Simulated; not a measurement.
# CaGeS3 (model cell, started as cubic perovskite with Ge in the octahedra): a soft mode frozen in

Aim: this structure of CaGeS3 (model cell, started as cubic perovskite with Ge in the octahedra) is to be tested for unstable modes, and one is followed downhill.

Calculated with an electronic-structure code; DFT PBEsol, scalar-relativistic, plane waves, PAW; PAW set soft_1.

The structure was built from a prototype and need not be the compound's stable phase.

### 1. Set-up

Symmetry: Pm-3m, No. 221, cubic system. Conventional cell: a = 4.701 Å, b = 4.701 Å, c = 4.701 Å, α = 90.00°, β = 90.00°, γ = 90.00°. Nearest to Ca lie 12 S at 3.32 Å. Nearest to Ge lie 6 S at 2.35 Å. Nearest to S lie 2 Ge at 2.35 Å and 4 Ca at 3.32 Å. Farther neighbours and most contacts between anions are not listed.

### 2. Response at finite wavevector

The cell comes from relaxations at this level that are not shown. Stability and thermal properties need the whole zone. Linear response on a 4×4×4 q mesh gives force constants as far as a supercell of that size would.

input.yaml

```yaml
crystal:
  lattice:
    - [4.7007771819, 0.0, 0.0]
    - [0.0, 4.7007771819, 0.0]
    - [0.0, 0.0, 4.7007771819]
  atoms:
    - { symbol: Ca, position: [0.0, 0.0, 0.0] }
    - { symbol: Ge, position: [0.5, 0.5, 0.5] }
    - { symbol: S, position: [0.5, 0.5, 0.0] }
    - { symbol: S, position: [0.5, 0.0, 0.5] }
    - { symbol: S, position: [0.0, 0.5, 0.5] }
kpoints:
  mp_grid: { grid: [8, 8, 8] }
hamiltonian:
  xc: pbesol
  pseudopotentials: { kind: paw, paw: { folder: soft_1 }, xc_functional: pbe }
scf:
  occupations: { method: methfessel_paxton, width: 0.2 }
output:
  eigenvalues: true
phonons:
  method: dfpt
  qmesh: [4, 4, 4]
  temperatures: { t_max: 1000, t_step: 50 }
  qpath:
    path:
      - [[0.0, 0.0, 0.0], [0.0, 0.5, 0.0], [0.5, 0.5, 0.0], [0.0, 0.0, 0.0], [0.5, 0.5, 0.5], [0.0, 0.5, 0.0]]
      - [[0.5, 0.5, 0.5], [0.5, 0.5, 0.0]]
    npoints: 10
```

On the command line:

```console
dft run input.yaml --threads 4 --pin off --max-ram 16384MiB --backend cpu --events-out ev --progress --plain --runs-dir out
```

Numbers of over 12 decimals in the logs are rounded to 6 here.

Log:

```text
Engine: dft, aarch64-unknown-linux-gnu
Pseudopotentials: kind: paw
Pseudopotential: Ca, paw, valence charge 10, recommended cutoff 420 eV (normal), soft_1/Ca.paw
Pseudopotential: Ge, paw, valence charge 14, recommended cutoff 420 eV (normal), soft_1/Ge.paw
Pseudopotential: S, paw, valence charge 6, recommended cutoff 420 eV (normal), soft_1/S.paw
Functional definition: PBEsol
  exchange = pbesol_x
  correlation = pbesol_c
Crystal: 5 atoms, lattice volume = 103.875 Å³
Basis set: ecut = 420 eV, 2007 PW (Γ), exchange–correlation on 64×64×64 points (8 copies of the dense FFT grid, shifted against one another)
Bands: 26, of which v1, the nominal top of the filled ones, is band 21 counted from 1 (20 counted from 0)
Symmetry: 48 space group operations
k-points: 35 of 512
Non-local potential: Ca, projectors of the file, l = 0: 3, l = 1: 2, l = 2: 2
Non-local potential: Ge, projectors of the file, l = 0: 2, l = 1: 2, l = 2: 3, l = 3: 1
Non-local potential: S, projectors of the file, l = 0: 2, l = 1: 2, l = 2: 1
PAW form: soft (Blöchl's): semilocal exchange-correlation on the pseudo side does not see the compensation charge
PAW frozen core: Ca, regenerated for the run's functional, and the local potential with it (the file was generated under x = pbe(κ = 0.804, μ = 0.219515), c = pbe(β = 0.066725))
PAW frozen core: Ge, regenerated for the run's functional, and the local potential with it (the file was generated under x = pbe(κ = 0.804, μ = 0.219515), c = pbe(β = 0.066725))
PAW frozen core: S, regenerated for the run's functional, and the local potential with it (the file was generated under x = pbe(κ = 0.804, μ = 0.219515), c = pbe(β = 0.066725))
PAW one-centre angular grid: Ca, 110 points (default); XC on 64 Gauss nodes
PAW one-centre angular grid: Ge, 590 points (default); XC on 64 Gauss nodes
PAW one-centre angular grid: S, 110 points (default); XC on 64 Gauss nodes
Initial density: superposition of atomic densities (chi_scale 0.1, normalization cell, long waves kept (reshape's long-wave potential 0.01 eV rms))
Initial wavefunctions: pseudopotential atomic-orbital guess
Functional: x = pbesol(κ = 0.804, μ = 0.123457), c = pbesol(β = 0.046)
SCF iter   1: F=—  HF=-8706.219846 eV  |F-HF|=—  |Δ(HF+E_count)|=         —  Δρ=3.86e-2  dr2=2.77e0  ethr=3.10e-3  ⟨swp⟩=8.4  Hψ=4790  notcnv=0
preconditioner: auto → Kerker (q_TF=auto, 2.346 Å⁻¹)  [metal: Δε(μ)=0.013 eV  Ē_g=7.310 eV  σ=0.200 eV  W_gap=0.06  n_scr=26 (ndim 8)  ℏωp=17.8 eV  f_vac=0.000  D(μ)=2.32/eV (n_scr^D=18)]
SCF iter   2: F=—  HF=-8705.569727 eV  |F-HF|=—  |Δ(HF+E_count)|=   6.50e-1  S|Δr|=    0.00e0  Δρ=2.03e-2  dr2=8.42e-1  ethr=3.10e-3  ⟨swp⟩=3.0  Hψ=1998  notcnv=0  defer=19
SCF iter   3: F=—  HF=-8705.312464 eV  |F-HF|=—  |Δ(HF+E_count)|=   2.57e-1  S|Δr|=    0.00e0  Δρ=5.14e-3  dr2=7.56e-2  ethr=2.01e-3  ⟨swp⟩=3.3  Hψ=2300  notcnv=0  defer=19
SCF iter   4: F=—  HF=-8705.290746 eV  |F-HF|=—  |Δ(HF+E_count)|=   2.17e-2  S|Δr|=    0.00e0  Δρ=1.85e-3  dr2=7.30e-3  ethr=1.80e-4  ⟨swp⟩=2.2  Hψ=1855  notcnv=0  defer=18
SCF iter   5: F=—  HF=-8705.287241 eV  |F-HF|=—  |Δ(HF+E_count)|=   3.51e-3  S|Δr|=    0.00e0  Δρ=1.09e-3  dr2=1.96e-3  ethr=1.74e-5  ⟨swp⟩=2.0  Hψ=1561  notcnv=0  defer=18
SCF iter   6: F=—  HF=-8705.286797 eV  |F-HF|=—  |Δ(HF+E_count)|=   4.44e-4  S|Δr|=    0.00e0  Δρ=3.66e-4  dr2=3.10e-4  ethr=4.67e-6  ⟨swp⟩=2.3  Hψ=1543  notcnv=0  defer=17
SCF iter   7: F=—  HF=-8705.286749 eV  |F-HF|=—  |Δ(HF+E_count)|=   4.77e-5  S|Δr|=    0.00e0  Δρ=7.53e-5  dr2=1.26e-5  ethr=7.38e-7  ⟨swp⟩=2.9  Hψ=1643  notcnv=0  defer=17
SCF iter   8: F=—  HF=-8705.286752 eV  |F-HF|=—  |Δ(HF+E_count)|=   2.10e-6  S|Δr|=    0.00e0  Δρ=1.16e-5  dr2=2.60e-7  ethr=3.01e-8  ⟨swp⟩=2.1  Hψ=1390  notcnv=0  defer=17
SCF iter   9: F=—  HF=-8705.286750 eV  |F-HF|=—  |Δ(HF+E_count)|=   1.41e-6  S|Δr|=    0.00e0  Δρ=2.38e-6  dr2=8.99e-9  ethr=6.20e-10  ⟨swp⟩=2.5  Hψ=1659  notcnv=0  defer=17
SCF iter  10: F=—  HF=-8705.286750 eV  |F-HF|=—  |Δ(HF+E_count)|=  5.84e-10  S|Δr|=    0.00e0  Δρ=5.57e-7  dr2=3.81e-10  ethr=2.14e-11  ⟨swp⟩=2.0  Hψ=1595  notcnv=0  defer=17
SCF iter  11: F=—  HF=-8705.286750 eV  |F-HF|=—  |Δ(HF+E_count)|=  1.82e-11  S|Δr|=    0.00e0  Δρ=1.88e-7  dr2=5.01e-11  ethr=1.00e-12  ⟨swp⟩=2.7  Hψ=1480  notcnv=0  defer=17
SCF iter  12: F=-8705.286750 eV  HF=-8705.286750 eV  |F-HF|=0.00e0  |Δ(HF+E_count)|=  3.64e-12  S|Δr|=    0.00e0  Δρ=4.70e-8  dr2=3.37e-12  ethr=1.00e-12  ⟨swp⟩=11.5  Hψ=5292  notcnv=0
SCF 1 converged in 12 iterations: F = -8705.286750 eV  dr2 = 3.37e-12
  greatest PAW one-centre occupation: 0.999 electrons in one spin orbital (limit 2), on the Ge atom at site 1 (counted from 0), in its partial waves of l = 2
Initial density: read from a saved state, or passed on in memory by an earlier SCF of this step, an earlier step, the calling program or the single point that the run made first
iter 1 solved again at ethr=4.76e-7 eV; its pass at ethr=3.10e-3 eV (dr2=2.00e-4 eV) is discarded
SCF iter   1: F=—  HF=-8705.286754 eV  |F-HF|=—  |Δ(HF+E_count)|=         —  Δρ=6.98e-7  dr2=8.34e-10  ethr=4.76e-7  ⟨swp⟩=3.9  Hψ=7384  notcnv=0
eigensolver tolerance schedule: the retry pair's looser diagonalisation over-reported the residual by 239542.62 of it (diagonalisation noise at an unbounded share of the residual, at the tolerance the schedule requests for it); recorded, not acted on — ethr = c·dr2/N_el stays at c = 1.0e-1
preconditioner: auto → Kerker (q_TF=auto, 2.346 Å⁻¹)  [metal: Δε(μ)=0.019 eV  Ē_g=8.677 eV  σ=0.200 eV  W_gap=0.08  n_scr=26 (ndim 8)  ℏωp=17.8 eV  f_vac=0.000  D(μ)=3.04/eV (n_scr^D=18)]
SCF iter   2: F=—  HF=-8705.286750 eV  |F-HF|=—  |Δ(HF+E_count)|=   3.58e-6  S|Δr|=    0.00e0  Δρ=3.79e-7  dr2=2.25e-10  ethr=1.99e-12  ⟨swp⟩=4.8  Hψ=2981  notcnv=0
SCF iter   3: F=—  HF=-8705.286750 eV  |F-HF|=—  |Δ(HF+E_count)|=  5.46e-11  S|Δr|=    0.00e0  Δρ=2.20e-7  dr2=7.14e-11  ethr=1.00e-12  ⟨swp⟩=1.1  Hψ=914  notcnv=0
SCF iter   4: F=—  HF=-8705.286750 eV  |F-HF|=—  |Δ(HF+E_count)|=  1.82e-11  S|Δr|=    0.00e0  Δρ=1.25e-7  dr2=2.35e-11  ethr=1.00e-12  ⟨swp⟩=1.0  Hψ=910  notcnv=0
SCF iter   5: F=-8705.286750 eV  HF=-8705.286750 eV  |F-HF|=3.64e-12  |Δ(HF+E_count)|=  3.64e-12  S|Δr|=    0.00e0  Δρ=4.92e-8  dr2=3.77e-12  ethr=1.00e-12  ⟨swp⟩=4.9  Hψ=2704  notcnv=0
SCF 2 converged in 5 iterations: F = -8705.286750 eV  dr2 = 3.77e-12
phonons: the bands overlap, so this run is a metal and interpolates without the dipole-dipole term. If the crystal is really an insulator or semiconductor, its LO-TO splitting is missing
NSCF: frozen V_eff on 35 k-points
NSCF: frozen V_eff on 125 k-points
DFPT response loops at q = (0, 0, 0) (fractional): preconditioner auto → Kerker (q_TF=auto, 2.346 Å⁻¹) (partly filled bands, converged f_vac=0.000); β = 1.00, the filter's whole step (`scf.mixing.beta` (0.50) is not read by the response loops under this deck's `scf.mixing.preconditioner`; to damp them name `kerker` or `kerker_dos`, under which they read `scf.mixing.beta`, and type it under 1.00, their step now; both keys bind the ground state too); Broyden in place of MSR1
NSCF: frozen V_eff on 400 k-points
DFPT response loops at q = (0, 0, 0.25) (fractional): mixed as the last ones told, above
NSCF: frozen V_eff on 250 k-points
DFPT response loops at q = (0, 0, -0.5) (fractional): mixed as the last ones told, above
NSCF: frozen V_eff on 640 k-points
DFPT response loops at q = (0, 0.25, 0.25) (fractional): mixed as the last ones told, above
NSCF: frozen V_eff on 400 k-points
DFPT response loops at q = (0, 0.25, -0.5) (fractional): mixed as the last ones told, above
NSCF: frozen V_eff on 250 k-points
DFPT response loops at q = (0, -0.5, -0.5) (fractional): mixed as the last ones told, above
NSCF: frozen V_eff on 1024 k-points
DFPT response loops at q = (0.25, 0.25, 0.25) (fractional): mixed as the last ones told, above
NSCF: frozen V_eff on 640 k-points
DFPT response loops at q = (0.25, 0.25, -0.5) (fractional): mixed as the last ones told, above
NSCF: frozen V_eff on 400 k-points
DFPT response loops at q = (0.25, -0.5, -0.5) (fractional): mixed as the last ones told, above
NSCF: frozen V_eff on 250 k-points
DFPT response loops at q = (-0.5, -0.5, -0.5) (fractional): mixed as the last ones told, above
SCF converged after 12 iterations
Stability not checked: this state was not tested for a lower state beside it, because cold or Methfessel-Paxton smearing, or corrected tetrahedra, fill the levels in a way that the test cannot read (fill_not_monotonic; see scf.lower_state_search)
Free energy (F): -8705.286750 eV
Harris-Foulkes:  -8705.286750 eV  (|F-HF|=0.00e0)
Internal energy: -8705.275340 eV  (E = F + TS)
E sigma→0 (E₀):  -8705.283898 eV
Entropy (-TS):   -0.011410 eV (-2.282 meV/atom)
Fermi energy:    7.280752 eV
--- Per-component energies (eV) ---
  E_band       = -292.122245
  E_kinetic    = 662.866519
  E_local      = -3578.759881  (includes V_loc(G=0)·N_el)
  E_nonlocal   = 415.740226
  E_hartree    = 1537.323911
  E_xc         = -462.056574
  E_vxc        = -471.366434  (∫ρ·V_xc dr)
  E_paw        = -4594.083082  (= ΣΔE_a)
  E_vpaw       = -395.250537  (= ΣTr[D̂ρ^β])
  E_aug_tail   = 0.000009  (compensation charges beyond the density's cutoff)
  E_ewald      = -2687.529049
  E_core_change = 1.222580  (= ΣΔE_core)
  E_smearing   = -0.011410  (= −TS)
  E_closure    = 0.000000  (closes the sum)
  Σ components = -8705.286750   (vs F -8705.286750, Δ=0.00e0)
--- Band table (eV; the first three rows and the last of 35) ---
  k-point 0: bands = [... 17 lower, 6.1709, 6.1709, 6.4299, 6.4299, 6.4299, 10.0417, 10.0417, 10.2605, ... 1 higher]
  k-point 1: bands = [... 17 lower, 6.0324, 6.0324, 6.2548, 6.3569, 6.3569, 10.1601, 10.3113, 10.4442, ... 1 higher]
  k-point 2: bands = [... 17 lower, 5.6649, 5.6706, 6.2183, 6.2615, 6.2615, 10.4650, 10.5854, 10.9119, ... 1 higher]
  k-point 34: bands = [... 17 lower, 6.1094, 7.6934, 7.6934, 7.6934, 9.7036, 9.7036, 9.7036, 9.7245, ... 1 higher]
--- Phonons (Γ-DFPT): 4 representative perturbations + reference (Σ response iterations 12) ---
  ASR residual: 1.023e-5 → 0.000e0 eV/Å²; symmetrization residual: 7.831e-6 eV/Å²
  ASR residual per site (eV/Å²): 1.50e-6 6.16e-6 1.02e-5 1.02e-5 1.02e-5
  Γ frequencies (cm⁻¹): -127.68 -127.68 -127.68 -92.75 -92.75 -92.75 -15.79 -15.79 -15.79 0.00 0.00 0.00 317.78 317.78 317.78
--- Phonons (arbitrary-q DFPT): 10 irreducible q on the 4×4×4 mesh ---
  q = [0.0000, 0.0000, 0.0000] (star 1, of the zone-centre solve; hermiticity 1.61e-6, symmetrization 4.53e-12): -127.68 -127.68 -127.68 -92.75 -92.75 -92.75 -15.79 -15.79 -15.79 -0.00 0.00 0.00 317.78 317.78 317.78
  q = [0.0000, 0.0000, 0.2500] (star 6, 9 solved perturbations in 1560 linear systems a pass and spin channel, the states on 200 of 512 k-point pairs; hermiticity 1.23e-6, symmetrization 2.78e-12): -140.31 -121.85 -121.85 -118.70 -96.69 -96.69 -24.31 -20.05 -20.05 41.26 41.26 133.82 283.74 317.47 317.47
  q = [0.0000, 0.0000, -0.5000] (star 3, 9 solved perturbations in 975 linear systems a pass and spin channel, the states on 125 of 512 k-point pairs; hermiticity 1.74e-6, symmetrization 1.83e-8): -143.98 -130.26 -125.00 -125.00 -96.63 -96.63 -33.91 -33.91 12.01 49.48 49.48 200.84 309.26 318.76 318.76
  q = [0.0000, 0.2500, 0.2500] (star 12, 9 solved perturbations in 2460 linear systems a pass and spin channel, the states on 320 of 512 k-point pairs; hermiticity 1.16e-6, symmetrization 8.11e-14): -159.82 -134.98 -115.38 -114.70 -99.76 -80.97 -28.05 -25.41 30.79 55.73 139.08 145.02 274.06 310.41 317.03
  q = [0.0000, 0.2500, -0.5000] (star 12, 15 solved perturbations on 200 of 512 k-point pairs; hermiticity 1.48e-6, symmetrization 1.06e-7): -165.42 -155.34 -125.96 -118.94 -96.62 -40.49 -8.39 31.57 60.80 66.20 147.91 205.92 281.68 318.52 326.78
  q = [0.0000, -0.5000, -0.5000] (star 3, 9 solved perturbations in 975 linear systems a pass and spin channel, the states on 125 of 512 k-point pairs; hermiticity 1.03e-6, symmetrization 8.80e-9): -165.51 -165.51 -156.90 -107.41 -107.41 -46.79 55.32 55.32 65.02 105.77 210.65 210.65 274.03 316.23 319.51
  q = [0.2500, 0.2500, 0.2500] (star 8, 4 solved perturbations in 1376 linear systems a pass and spin channel, the states on 512 of 512 k-point pairs; hermiticity 1.14e-6, symmetrization 3.57e-12): -154.55 -154.55 -150.38 -104.51 -104.51 -59.08 -14.92 59.04 59.04 143.91 143.91 154.48 277.53 277.53 340.76
  q = [0.2500, 0.2500, -0.5000] (star 12, 9 solved perturbations in 2460 linear systems a pass and spin channel, the states on 320 of 512 k-point pairs; hermiticity 1.49e-6, symmetrization 5.87e-8): -166.48 -165.85 -149.00 -103.39 -102.11 -69.28 71.96 82.71 85.98 147.92 155.86 210.19 276.98 282.36 354.58
  q = [0.2500, -0.5000, -0.5000] (star 6, 9 solved perturbations in 1560 linear systems a pass and spin channel, the states on 200 of 512 k-point pairs; hermiticity 1.03e-6, symmetrization 3.92e-8): -167.11 -167.11 -161.57 -103.59 -103.59 -80.76 94.97 94.97 110.30 155.29 214.71 214.71 270.69 273.04 360.33
  q = [-0.5000, -0.5000, -0.5000] (star 1, 4 solved perturbations in 350 linear systems a pass and spin channel, the states on 125 of 512 k-point pairs; hermiticity 7.40e-7, symmetrization 5.10e-9): -166.86 -166.86 -166.86 -101.96 -101.96 -101.96 114.80 114.80 114.80 219.98 219.98 219.98 268.35 268.35 375.92
  sum rule: each row above includes the acoustic sum rule's correction from the zone centre's row sums; it moved no ω² by more than (0.29 cm⁻¹)²
  mesh force constants: q→R imaginary residual 5.80e-19; ASR residual 1.023e-5 → 0.000e0 eV/Å²; symmetrization residual 1.599e-14 eV/Å²
  interpolated dispersion: 62 rows × 15 modes
  density of states and harmonic sums: on the 16×16×16 q-mesh, interpolated from the force constants of a 4×4×4 supercell (no non-analytic term)
  largest difference from the sums on the solved wave vectors: F 7.45e-2 eV, S 9.65e-5 and C_V 2.20e-5 eV/K
  zero-point energy: 0.090775 eV/cell   skipped modes (ω ≤ 0): 1158, of them read as no rigid motion or as one in doubt: 1155 (6.900e0 modes/cell left out, lowest -167.40 cm⁻¹)   left out of the sums: 4.60e-1 of the cell's modes: C_V's classical limit lies that fraction below 3 k_B per atom; for a crystal, a wire or a layer, F and S can be off by more, and a phonons.interpolated_qmesh denser along its periods is the remedy for the sampling
```

Run time: 18 min. Hardware: 4 threads of Arm Neoverse V1, shared host; peak memory 3.1 GiB; 70 min of CPU time.

Reading the cycles: dr2 is the Hartree energy of the density residual (eV), the measure of convergence; HF is the Harris–Foulkes estimate of the energy, which meets the free energy F at convergence.

This step gave:

```
volume per atom                                         : 20.77 Å³
gap on the k-mesh                                       : 0 eV
sum-rule residual before enforcement                    : 1.02e-5 eV/Å²
lowest frequency on the path                            : -167.4 cm⁻¹
point group                                             : m-3m
highest frequency on the path or at a solved wavevector : 375.9 cm⁻¹
highest optical mode at the zone centre (no LO-TO term) : 317.8 cm⁻¹
lowest optical zone-centre mode                         : -127.7 cm⁻¹
lowest mode on the q mesh (acoustic modes at Γ apart)   : -167.1 cm⁻¹
```

Frequencies (cm⁻¹) solved at each irreducible wavevector; negative means imaginary. Frequencies by wavevector, by row:

| q in reciprocal lattice units | star | mode 1 | mode 2 | mode 3 | mode 4 | mode 13 | mode 14 | mode 15 |
| --- | --- | --- | --- | --- | --- | --- | --- | --- |
| 0 0 0 | 1 | -127.7 | -127.7 | -127.7 | -92.8 | 317.8 | 317.8 | 317.8 |
| 0 0 0.25 | 6 | -140.3 | -121.8 | -121.8 | -118.7 | 283.7 | 317.5 | 317.5 |
| 0 0 -0.5 | 3 | -144 | -130.3 | -125 | -125 | 309.3 | 318.8 | 318.8 |
| 0 0.25 0.25 | 12 | -159.8 | -135 | -115.4 | -114.7 | 274.1 | 310.4 | 317 |
| 0 0.25 -0.5 | 12 | -165.4 | -155.3 | -126 | -118.9 | 281.7 | 318.5 | 326.8 |
| 0 -0.5 -0.5 | 3 | -165.5 | -165.5 | -156.9 | -107.4 | 274 | 316.2 | 319.5 |
| 0.25 0.25 0.25 | 8 | -154.6 | -154.6 | -150.4 | -104.5 | 277.5 | 277.5 | 340.8 |
| 0.25 0.25 -0.5 | 12 | -166.5 | -165.8 | -149 | -103.4 | 277 | 282.4 | 354.6 |
| 0.25 -0.5 -0.5 | 6 | -167.1 | -167.1 | -161.6 | -103.6 | 270.7 | 273 | 360.3 |
| -0.5 -0.5 -0.5 | 1 | -166.9 | -166.9 | -166.9 | -102 | 268.4 | 268.4 | 375.9 |

Interpolated from a 4×4×4 q mesh. The phonon branches at the labelled points (cm⁻¹):

| point | branch 1 | branch 2 | branch 3 | branch 4 | branch 12 | branch 13 | branch 14 | branch 15 |
| --- | --- | --- | --- | --- | --- | --- | --- | --- |
| Γ | -128 | -128 | -128 | -93 | 0 | 318 | 318 | 318 |
| halfway | -140 | -122 | -122 | -119 | 134 | 284 | 318 | 318 |
| X | -144 | -130 | -125 | -125 | 201 | 309 | 319 | 319 |
| halfway | -165 | -155 | -126 | -119 | 206 | 282 | 318 | 327 |
| M | -166 | -166 | -157 | -107 | 211 | 274 | 316 | 320 |
| halfway | -160 | -135 | -115 | -115 | 145 | 274 | 310 | 317 |
| Γ | -128 | -128 | -128 | -93 | 0 | 318 | 318 | 318 |
| halfway | -155 | -155 | -150 | -104 | 154 | 278 | 278 | 341 |
| R | -167 | -167 | -167 | -102 | 220 | 268 | 268 | 376 |
| halfway | -166 | -166 | -149 | -103 | 210 | 277 | 282 | 355 |
| X | -144 | -130 | -125 | -125 | 201 | 309 | 319 | 319 |
| jump to R | -167 | -167 | -167 | -102 | 220 | 268 | 268 | 376 |
| halfway | -167 | -167 | -162 | -104 | 215 | 271 | 273 | 360 |
| M | -166 | -166 | -157 | -107 | 211 | 274 | 316 | 320 |

Symmetry leaves 10 wavevectors to solve. The lowest mode among them, the acoustic zeros apart, lies at q = (0.25, -0.5, -0.5) and is imaginary, 167.1i cm⁻¹, so the energy falls along it.

(Continued in part 2 of 3.)

[Logs are printed without paths, hosts, clocks, repeated set-up lines and the standing remarks that a program may print on its own settings, such as how far it seeks lower states.]

[Hosts, paths, dates, database ids (printed as entryN), source tags and the programs' standing remarks are cut or masked in the printed files.]
